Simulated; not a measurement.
# The 1T-ZrS2 bilayer (AA) between two gates, part 2 of 3

How do the bands of the 1T-ZrS2 bilayer (AA) follow a displacement field between two gates?

Plane-wave DFT, PBE-D3(BJ), built-in PAW (set soft_1); PAW set soft_1 (the session's first sound run).

So far. Step 2 (Relaxing the slab): The lattice constant a goes from 3.680 to 3.641 Å.

### 3. Gated layer, displacement field 0

The slab is cut off from its images along the normal. Two sheets of opposite charge stand for the gates, so the stack stays neutral in a displacement field; barriers ahead of the sheets keep electrons from leaking to them. The uncharged case sets the zero.

The cell differs from the one that the last finished run ended in (c 49.602 → 47.969 Å).

input.yaml reads:

```yaml
crystal:
  lattice:
    - [3.6411284177, 0.0, 0.0]
    - [-1.8205642088, 3.1533097082, 0.0]
    - [0.0, 0.0, 47.9689829985]
  atoms:
    - { symbol: S, position: [0.6666666667, 0.3333333333, 0.4096397041] }
    - { symbol: Zr, position: [0.0, 0.0, 0.4401151272] }
    - { symbol: S, position: [0.3333333333, 0.6666666667, 0.4705339701] }
    - { symbol: S, position: [0.6666666667, 0.3333333333, 0.5294660299] }
    - { symbol: Zr, position: [0.0, 0.0, 0.5598848728] }
    - { symbol: S, position: [0.3333333333, 0.6666666667, 0.5903602959] }
  periodic: [true, true, false]
  symmetry: { detect: true }
kpoints:
  mp_grid: { grid: [24, 24, 1] }
  band_path:
    path: [[0, 0, 0], [0.5, 0, 0], [0.33333333, 0.33333333, 0], [0, 0, 0]]
    npoints: 16
hamiltonian:
  xc: pbe
  dispersion: d3bj
  pseudopotentials: { kind: paw, paw: { folder: soft_1 } }
scf:
  occupations: { method: fermi_dirac, width: 0.02585 }
  convergence: { dr2_threshold: 1.0e-10 }
output:
  forces: true
  eigenvalues: true
  dos: { projected: true, e_range: [-3, 3], de: 0.01 }
  write_potential: true
  write_density: true
  volumetric_format: npy
  elf: true
external_charges:
  - { charge: 0, barrier: 10, axis: 3, height: 31.819, sigma: 0.25 }
  - { charge: 0, barrier: 10, axis: 3, height: 16.15, sigma: 0.25 }
```

Command:

```bash
$ dft run input.yaml --threads 4 --pin off --max-ram 8192MiB --backend cpu --events-out ev --progress --plain --runs-dir out
```

Numbers of over 12 decimals in the logs are rounded to 6 here.

Log:

```text
[...]
Crystal: 6 atoms, lattice volume = 550.761 Å³
Basis set: ecut = 420 eV, 10625 PW (Γ), exchange–correlation on 50×50×648 points (8 copies of the dense FFT grid, shifted against one another)
Bands: 30, of which v1, the nominal top of the filled ones, is band 24 counted from 1 (23 counted from 0)
Symmetry: 12 space group operations
[...]
k-points: 61 of 576
[...]
SCF iter   1: F=—  HF=-11988.664457 eV  |F-HF|=—  |Δ(HF+E_count)|=         —  Δρ=2.49e-2  dr2=5.41e0  ethr=3.10e-3  ⟨swp⟩=16.4  Hψ=16344  notcnv=0
[...]
SCF iter  14: F=-11987.074838 eV  HF=-11987.074838 eV  |F-HF|=9.82e-11  |Δ(HF+E_count)|=  8.00e-11  Δρ=3.42e-8  dr2=1.46e-11  ethr=1.00e-12  ⟨swp⟩=23.4  Hψ=17521  notcnv=0
SCF 1 converged in 14 iterations: F = -11987.074838 eV  dr2 = 1.46e-11
[...]
NSCF: frozen V_eff on 49 k-points
WARN: The output density's exchange-correlation potential varies sharply where the density is thin. Do not read a vacuum level from v_tot or v_xc, or from such a field of the output density. On a cell that repeats whose density bears no net charge and no dipole along the vacuum's axis use v_es (v_loc + v_h of the components); under efield.dipole_correction with no amplitude use v_es + v_field, which holds any externa [...]
SCF converged after 14 iterations
Free energy (F): -11987.074838 eV
[...]
Internal energy: -11987.074838 eV  (E = F + TS)
E sigma→0 (E₀):  -11987.074838 eV
Fermi energy:    -5.872446 eV
[...]
--- Forces (eV/Å), atoms and charges each counted from 1 ---
  atom   1  S     -0.00000000    -0.00000000     0.00422122
  atom   2  Zr     0.00000000     0.00000000     0.00340880
  atom   3  S      0.00000000     0.00000000    -0.00111509
  atom   4  S     -0.00000000    -0.00000000     0.00111509
  atom   5  Zr    -0.00000000    -0.00000000    -0.00340880
  atom   6  S      0.00000000     0.00000000    -0.00422122
  external charge   1     0.00000000     0.00000000     0.00383972
  external charge   2     0.00000000     0.00000000    -0.00383997
  max |Σ_I F_I| component, the external charges' with the atoms': 2.53e-7 eV/Å
--- Band table (eV; the first three rows and the last of 61) ---
  k-point 0: bands = [... 20 lower, -6.4602, -6.4602, -6.3635, -6.3635, -4.7201, -4.7201, -4.6955, -4.6955, ... 2 higher]
  k-point 1: bands = [... 20 lower, -6.5708, -6.5210, -6.4936, -6.4192, -4.6935, -4.6640, -4.6518, -4.6241, ... 2 higher]
  k-point 2: bands = [... 20 lower, -6.8352, -6.6723, -6.5885, -6.5611, -4.6585, -4.6241, -4.4709, -4.4439, ... 2 higher]
  k-point 60: bands = [... 20 lower, -8.1797, -8.1617, -8.1617, -7.8249, -3.9693, -3.9057, -3.3293, -3.3293, ... 2 higher]
```

The job ended after 49 s (4 threads of Arm Neoverse V2, shared host; peak memory 1.5 GiB).

This step gave:

```yaml
gap_on_the_k_mesh: 1.010 eV
gap_along_the_path: 1.010 eV
smallest_direct_gap_along_the_path: 1.643 eV
gap_the_smaller_of_path_and_mesh: 1.010 eV
potential_beyond_the_upper_barrier_and_gate_less_the_barrier_from_the_fermi_level: 5.872 eV
```

Running mean over a fixed 2.5 Å (it still follows the layers) of the planar mean; beyond a gate it holds the 10 eV model barrier. Electron's electrostatic potential energy less the Fermi level against z:

```tsv
z (Å)	electron's electrostatic potential energy less the Fermi level (eV)
4	15.9
5	15.9
6	15.9
7	15.9
8	15.9
9	15.9
10	15.9
11	15.9
12	15.9
13	15.9
14	15.9
15	15.2
16	11.5
17	7.46
18	4.49
19	-0.0710
20	-6.30
21	-8.88
22	-7.61
23	-1.38
24	1.18
25	-1.53
26	-7.75
27	-8.87
28	-6.09
29	0.0800
30	4.60
31	7.58
32	11.6
33	15.3
34	15.9
35	15.9
36	15.9
37	15.9
38	15.9
39	15.9
40	15.9
41	15.9
42	15.9
43	15.9
44	15.9
```

The density of states has structure finer than the step of the table below, so its rows give means over 0.1 eV, whole bins alone (the curve runs from -3 to 1.9 eV). Peaks (eV: height): -2.98: 17.0, -2.94: 16.4, -2.83: 14.5, -2.59: 14.1, -1.42: 8.60, -1.13: 8.80, -0.68: 11.0.

Density of states against energy, zero at the Fermi level of the run, which the smearing sets inside the gap; means over each step:

energy (eV), density of states (states/eV a cell) and a bar:
```
     -2.9       11.9 ##############################
     -2.8       10.1 #########################
     -2.7        6.8 #################
     -2.6       10.1 #########################
     -2.5        9.9 #########################
     -2.4        4.0 ##########
     -2.3        5.5 ##############
     -2.2        2.8 #######
     -2.1        3.0 #######
     -2.0        4.8 ############
     -1.9        6.5 ################
     -1.8        5.9 ###############
     -1.7        6.2 ################
     -1.6        7.3 ##################
     -1.5        6.5 ################
     -1.4        7.2 ##################
     -1.3        4.8 ############
     -1.2        4.2 ###########
     -1.1        5.3 #############
     -1.0        2.3 ######
     -0.9        2.2 #####
     -0.8        2.3 ######
     -0.7        4.2 ##########
     -0.6        0.5 #
     -0.5        0.1 
     -0.4        0.0 
     -0.3        0.0 
     -0.2        0.0 
     -0.1        0.0 
      0.0        0.0 
      0.1        0.0 
      0.2        0.0 
      0.3        0.0 
      0.4        0.0 
      0.5        0.2 
      0.6        1.3 ###
      0.7        2.4 ######
      0.8        2.6 #######
      0.9        2.8 #######
      1.0        3.0 ########
      1.1        3.4 #########
      1.2        5.3 #############
      1.3        5.3 #############
      1.4        4.7 ############
      1.5        4.2 ###########
      1.6        3.4 #########
      1.7        3.4 #########
      1.8        3.1 ########
```

Projected DOS per atom over height of the atomic layer and energy from the Fermi level. Layers: S Zr S S Zr S from below.

Values in states/eV, 22 rows by 6 columns, each cell a mean:
```
0.15 1.24 0.14 0.14 1.24 0.15
0.18 1.47 0.17 0.17 1.47 0.18
0.24 2.01 0.23 0.23 2.01 0.24
0.20 1.49 0.20 0.20 1.49 0.20
0.16 1.02 0.17 0.17 1.02 0.16
0.12 0.73 0.11 0.11 0.73 0.12
0.01 0.05 0.01 0.01 0.05 0.01
0.00 0.00 0.00 0.00 0.00 0.00
0.00 0.00 0.00 0.00 0.00 0.00
0.00 0.00 0.00 0.00 0.00 0.00
0.02 0.00 0.02 0.02 0.00 0.02
0.53 0.04 0.49 0.49 0.04 0.53
0.51 0.08 0.51 0.51 0.08 0.51
0.97 0.15 0.97 0.97 0.15 0.97
1.29 0.26 1.32 1.32 0.26 1.29
1.56 0.35 1.49 1.49 0.35 1.56
1.39 0.33 1.33 1.33 0.33 1.39
1.09 0.29 0.87 0.87 0.29 1.09
0.71 0.38 0.82 0.82 0.38 0.71
1.46 0.76 1.30 1.30 0.76 1.46
1.49 0.94 1.65 1.65 0.94 1.49
2.11 1.95 2.07 2.07 1.95 2.11
```
Columns: height of the atomic layer (Å) from 19.6 to 28.3 (not evenly spaced); rows upwards: energy from the Fermi level (eV) from -2.98 to 1.87.

The electronic bands at the labelled points (eV, zero at the Fermi level of the run, which the smearing sets inside the gap):

```tsv
point	band 21	band 22	band 23	band 24	band 25	band 26	band 27	band 28
Γ	-0.59	-0.59	-0.49	-0.49	1.15	1.15	1.18	1.18
halfway	-1.46	-1.32	-1.19	-0.84	0.94	0.98	2.33	2.37
M	-2.02	-1.55	-1.40	-1.37	0.52	0.62	2.94	2.95
halfway	-2.48	-2.22	-1.88	-1.63	1.22	1.37	2.84	2.85
K	-2.31	-2.29	-2.29	-1.95	1.90	1.97	2.54	2.54
halfway	-2.08	-2.06	-1.11	-1.00	1.50	1.61	1.78	1.95
Γ	-0.59	-0.59	-0.49	-0.49	1.15	1.15	1.18	1.18
```

ELF in the ca plane at fractional y = 0.000, with atoms of Zr within 0.2 Å of it. It is the smooth field of the valence electrons, not physical close to the nuclei.

Values, 6 rows by 16 columns, each cell a mean:
```
0.00 0.00 0.00 0.00 0.00 0.00 0.05 0.11 0.60 0.61 0.12 0.04 0.06 0.17 0.66 0.50
0.00 0.00 0.00 0.00 0.00 0.03 0.28 0.54 0.30 0.30 0.52 0.18 0.28 0.48 0.31 0.31
0.00 0.00 0.00 0.00 0.00 0.09 0.54 0.78 0.43 0.40 0.77 0.32 0.46 0.76 0.30 0.55
0.00 0.00 0.00 0.00 0.00 0.07 0.49 0.75 0.36 0.33 0.74 0.29 0.43 0.72 0.24 0.47
0.00 0.00 0.00 0.00 0.00 0.01 0.18 0.38 0.40 0.41 0.36 0.12 0.20 0.33 0.48 0.34
0.00 0.00 0.00 0.00 0.00 0.00 0.03 0.07 0.58 0.59 0.08 0.02 0.04 0.16 0.57 0.52
```
Columns run along c (16.0 Å, from fractional 0.26 to 0.59 of the cell), rows up along a (3.6 Å). Atoms in or near the plane, at fractional coordinates: Zr at (0.44, 0.00), Zr at (0.56, 0.00).

Valence density in the ca plane at fractional y = 0.000, with atoms of Zr within 0.2 Å of it. It is the smooth field of the valence electrons, not physical close to the nuclei.

Values in e/Å³, 6 rows by 16 columns, each cell a mean:
```
0.0 0.0 0.0 0.0 0.0 0.0 0.0 0.1 2.3 2.4 0.1 0.0 0.0 0.2 3.0 1.6
0.0 0.0 0.0 0.0 0.0 0.0 0.0 0.2 0.5 0.5 0.2 0.1 0.1 0.2 0.6 0.4
0.0 0.0 0.0 0.0 0.0 0.0 0.1 0.3 0.2 0.2 0.4 0.1 0.2 0.4 0.2 0.3
0.0 0.0 0.0 0.0 0.0 0.0 0.1 0.3 0.2 0.2 0.3 0.1 0.1 0.3 0.2 0.3
0.0 0.0 0.0 0.0 0.0 0.0 0.0 0.2 0.9 1.0 0.2 0.0 0.1 0.2 1.2 0.6
0.0 0.0 0.0 0.0 0.0 0.0 0.0 0.1 2.7 2.8 0.1 0.0 0.0 0.3 3.5 1.9
```
Columns run along c (16.0 Å, from fractional 0.26 to 0.59 of the cell), rows up along a (3.6 Å). Atoms in or near the plane, at fractional coordinates: Zr at (0.44, 0.00), Zr at (0.56, 0.00).

Electrostatic potential energy in the ca plane at fractional y = 0.000, with atoms of Zr within 0.2 Å of it. With pseudopotentials it is smooth inside the atoms' cores, unlike the true potential.

Values in eV, 6 rows by 16 columns, each cell a mean:
```
 10  10  10   9   1   0  -1  -6 -46 -48  -7  -1  -1 -11 -55 -36
 10  10  10   9   1   0  -1  -4 -17 -18  -5  -1  -2  -6 -21 -13
 10  10  10   9   1   0  -1  -6  -6  -6  -6  -2  -3  -6  -6  -6
 10  10  10   9   1   0  -1  -6  -7  -7  -6  -2  -2  -6  -7  -7
 10  10  10   9   1   0  -1  -5 -26 -27  -5  -1  -1  -7 -32 -20
 10  10  10   9   1   0  -1  -7 -50 -52  -8  -1  -1 -13 -59 -41
```
Columns run along c (16.0 Å, from fractional 0.26 to 0.59 of the cell; values clipped at the 3rd and 97th percentile), rows up along a (3.6 Å). Atoms in or near the plane, at fractional coordinates: Zr at (0.44, 0.00), Zr at (0.56, 0.00).

The gap, the smaller of path and mesh, is 1.010 eV.

### 4. Gated layer, displacement field 0.905 V/nm

Changes to input.yaml since step 3:

```diff
@@ -29,3 +29,2 @@
   eigenvalues: true
-  dos: { projected: true, e_range: [-3, 3], de: 0.01 }
   write_potential: true
@@ -33,5 +32,6 @@
   volumetric_format: npy
-  elf: true
 external_charges:
   - { charge: 0, barrier: 10, axis: 3, height: 31.819, sigma: 0.25 }
+  - { charge: -0.005741, axis: 3, height: 33.319, sigma: 0.5 }
   - { charge: 0, barrier: 10, axis: 3, height: 16.15, sigma: 0.25 }
+  - { charge: 0.005741, axis: 3, height: 14.65, sigma: 0.5 }
```

Log:

```text
[...]
Crystal: 6 atoms, lattice volume = 550.761 Å³
Basis set: ecut = 420 eV, 10625 PW (Γ), exchange–correlation on 50×50×648 points (8 copies of the dense FFT grid, shifted against one another)
Bands: 30, of which v1, the nominal top of the filled ones, is band 24 counted from 1 (23 counted from 0)
Symmetry: 6 space group operations
k-points: 61 of 576 (time reversal used)
[...]
SCF iter   1: F=—  HF=-11988.662859 eV  |F-HF|=—  |Δ(HF+E_count)|=         —  Δρ=2.49e-2  dr2=5.41e0  ethr=3.10e-3  ⟨swp⟩=16.5  Hψ=16496  notcnv=0
[...]
SCF iter  15: F=-11987.072613 eV  HF=-11987.072613 eV  |F-HF|=8.91e-11  |Δ(HF+E_count)|=  1.75e-10  Δρ=4.53e-8  dr2=2.59e-11  ethr=1.00e-12  ⟨swp⟩=25.9  Hψ=17648  notcnv=0
SCF 1 converged in 15 iterations: F = -11987.072613 eV  dr2 = 2.59e-11
[...]
SCF converged after 15 iterations
Free energy (F): -11987.072613 eV
[...]
Internal energy: -11987.072613 eV  (E = F + TS)
E sigma→0 (E₀):  -11987.072613 eV
Fermi energy:    -5.872573 eV
[...]
--- Forces (eV/Å), atoms and charges each counted from 1 ---
  atom   1  S     -0.00000000    -0.00000000    -0.01383177
  atom   2  Zr     0.00000000     0.00000000     0.03655319
  atom   3  S      0.00000000     0.00000000    -0.01602348
  atom   4  S     -0.00000000    -0.00000000    -0.01428314
  atom   5  Zr     0.00000000     0.00000000     0.02986028
  atom   6  S      0.00000000     0.00000000    -0.02183489
  external charge   1     0.00000000     0.00000000     0.00362746
  external charge   2     0.00000000     0.00000000    -0.00025979
  external charge   3     0.00000000     0.00000000    -0.00406638
  external charge   4     0.00000000     0.00000000     0.00025963
  max |Σ_I F_I| component, the external charges' with the atoms': 1.12e-6 eV/Å
--- Band table (eV; the first three rows and the last of 61) ---
  k-point 0: bands = [... 20 lower, -6.4767, -6.4767, -6.3478, -6.3478, -4.7519, -4.7519, -4.6644, -4.6644, ... 2 higher]
  k-point 1: bands = [... 20 lower, -6.5856, -6.5368, -6.4770, -6.4041, -4.7235, -4.6825, -4.6346, -4.5941, ... 2 higher]
  k-point 2: bands = [... 20 lower, -6.8240, -6.6870, -6.5864, -6.5470, -4.6871, -4.5962, -4.5019, -4.4136, ... 2 higher]
  k-point 60: bands = [... 20 lower, -8.1848, -8.1632, -8.1411, -7.8203, -3.9905, -3.8851, -3.3440, -3.3317, ... 2 higher]
```

Run time: 49 s. Hardware: 4 threads; peak memory 1.2 GiB; 3.2 min of CPU time.

Numbers from this step:

```yaml
gap_on_the_k_mesh: 0.9791 eV
gap_along_the_path: 0.9791 eV
smallest_direct_gap_along_the_path: 1.596 eV
gap_the_smaller_of_path_and_mesh: 0.9791 eV
potential_beyond_the_upper_barrier_and_gate_less_the_barrier_from_the_fermi_level: 6.285 eV
```

Electronic bands along the path, in eV, zero at the Fermi level of the run, which the smearing sets inside the gap:

```tsv
point	band 21	band 22	band 23	band 24	band 25	band 26	band 27	band 28
Γ	-0.60	-0.60	-0.48	-0.48	1.12	1.12	1.21	1.21
halfway	-1.47	-1.31	-1.20	-0.84	0.91	1.00	2.30	2.39
M	-2.02	-1.56	-1.40	-1.36	0.50	0.63	2.90	2.99
halfway	-2.49	-2.21	-1.89	-1.62	1.21	1.38	2.80	2.88
K	-2.31	-2.29	-2.27	-1.95	1.88	1.99	2.53	2.54
halfway	-2.11	-2.03	-1.12	-0.99	1.49	1.62	1.77	1.96
Γ	-0.60	-0.60	-0.48	-0.48	1.12	1.12	1.21	1.21
```

The gap, the smaller of path and mesh, is 0.979 eV.

### 5. Gated layer, displacement field 1.81 V/nm

Changes to input.yaml since step 4:

```diff
@@ -34,4 +34,4 @@
   - { charge: 0, barrier: 10, axis: 3, height: 31.819, sigma: 0.25 }
-  - { charge: -0.005741, axis: 3, height: 33.319, sigma: 0.5 }
+  - { charge: -0.011482, axis: 3, height: 33.319, sigma: 0.5 }
   - { charge: 0, barrier: 10, axis: 3, height: 16.15, sigma: 0.25 }
-  - { charge: 0.005741, axis: 3, height: 14.65, sigma: 0.5 }
+  - { charge: 0.011482, axis: 3, height: 14.65, sigma: 0.5 }
```

Log:

```text
[...]
Crystal: 6 atoms, lattice volume = 550.761 Å³
Basis set: ecut = 420 eV, 10625 PW (Γ), exchange–correlation on 50×50×648 points (8 copies of the dense FFT grid, shifted against one another)
Bands: 30, of which v1, the nominal top of the filled ones, is band 24 counted from 1 (23 counted from 0)
Symmetry: 6 space group operations
k-points: 61 of 576 (time reversal used)
[...]
--- Band table (eV; the first three rows and the last of 61) ---
  k-point 0: bands = [... 20 lower, -6.5112, -6.5112, -6.3154, -6.3154, -4.7938, -4.7938, -4.6244, -4.6244, ... 2 higher]
  k-point 1: bands = [... 20 lower, -6.6114, -6.5706, -6.4444, -6.3724, -4.7652, -4.7242, -4.5949, -4.5542, ... 2 higher]
  k-point 2: bands = [... 20 lower, -6.7980, -6.7197, -6.5805, -6.5165, -4.7283, -4.5569, -4.5437, -4.3737, ... 2 higher]
  k-point 60: bands = [... 20 lower, -8.1994, -8.1510, -8.1060, -7.8071, -4.0285, -3.8491, -3.3704, -3.3509, ... 2 higher]
[key lines of the parts left out:]
SCF converged after 16 iterations
Free energy (F): -11987.065941 eV
Fermi energy:    -5.873214 eV
```

The job ended after 50 s (4 threads; peak memory 1.2 GiB).

Electronic bands along the path, in eV, zero at the Fermi level of the run, which the smearing sets inside the gap:

```tsv
point	band 21	band 22	band 23	band 24	band 25	band 26	band 27	band 28
Γ	-0.64	-0.64	-0.44	-0.44	1.08	1.08	1.25	1.25
halfway	-1.50	-1.28	-1.21	-0.82	0.87	1.04	2.26	2.43
M	-2.03	-1.59	-1.39	-1.34	0.47	0.67	2.86	3.03
halfway	-2.50	-2.20	-1.90	-1.60	1.18	1.40	2.76	2.86
K	-2.33	-2.28	-2.23	-1.93	1.84	2.02	2.50	2.52
halfway	-2.14	-1.99	-1.16	-0.96	1.46	1.64	1.76	1.98
Γ	-0.64	-0.64	-0.44	-0.44	1.08	1.08	1.25	1.25
```

The gap, the smaller of path and mesh, is 0.913 eV.

### 6. Gated layer, displacement field 2.71 V/nm

Changes to input.yaml since step 5:

```diff
@@ -34,4 +34,4 @@
   - { charge: 0, barrier: 10, axis: 3, height: 31.819, sigma: 0.25 }
-  - { charge: -0.011482, axis: 3, height: 33.319, sigma: 0.5 }
+  - { charge: -0.017222, axis: 3, height: 33.319, sigma: 0.5 }
   - { charge: 0, barrier: 10, axis: 3, height: 16.15, sigma: 0.25 }
-  - { charge: 0.011482, axis: 3, height: 14.65, sigma: 0.5 }
+  - { charge: 0.017222, axis: 3, height: 14.65, sigma: 0.5 }
```

Log:

```text
[...]
Crystal: 6 atoms, lattice volume = 550.761 Å³
Basis set: ecut = 420 eV, 10625 PW (Γ), exchange–correlation on 50×50×648 points (8 copies of the dense FFT grid, shifted against one another)
Bands: 30, of which v1, the nominal top of the filled ones, is band 24 counted from 1 (23 counted from 0)
Symmetry: 6 space group operations
k-points: 61 of 576 (time reversal used)
[...]
--- Band table (eV; the first three rows and the last of 61) ---
  k-point 0: bands = [... 20 lower, -6.5514, -6.5514, -6.2788, -6.2788, -4.8368, -4.8368, -4.5847, -4.5847, ... 2 higher]
  k-point 1: bands = [... 20 lower, -6.6301, -6.6105, -6.4079, -6.3361, -4.8081, -4.7672, -4.5553, -4.5146, ... 2 higher]
  k-point 2: bands = [... 20 lower, -6.7666, -6.7588, -6.5707, -6.4809, -4.7712, -4.5867, -4.5175, -4.3340, ... 2 higher]
  k-point 60: bands = [... 20 lower, -8.2217, -8.1323, -8.0639, -7.7872, -4.0700, -3.8109, -3.4034, -3.3812, ... 2 higher]
[key lines of the parts left out:]
SCF converged after 17 iterations
Free energy (F): -11987.054825 eV
Fermi energy:    -5.874524 eV
```

The job ended after 52 s (4 threads; peak memory 1.2 GiB; 3.4 min of CPU time).

The gap, the smaller of path and mesh, is 0.838 eV.

(Continued in part 3 of 3.)

[Logs are printed without paths, hosts, clocks, repeated set-up lines and the standing remarks that a program may print on its own settings, such as how far it seeks lower states.]

[Hosts, paths, dates, database ids (printed as entryN), source tags and the programs' standing remarks are cut or masked in the printed files.]

[Maps of the electrostatic potential energy from the program leave out the sawtooth potential of an applied field or a dipole correction, so their vacuum need not be flat; planar profiles and work functions include it.]
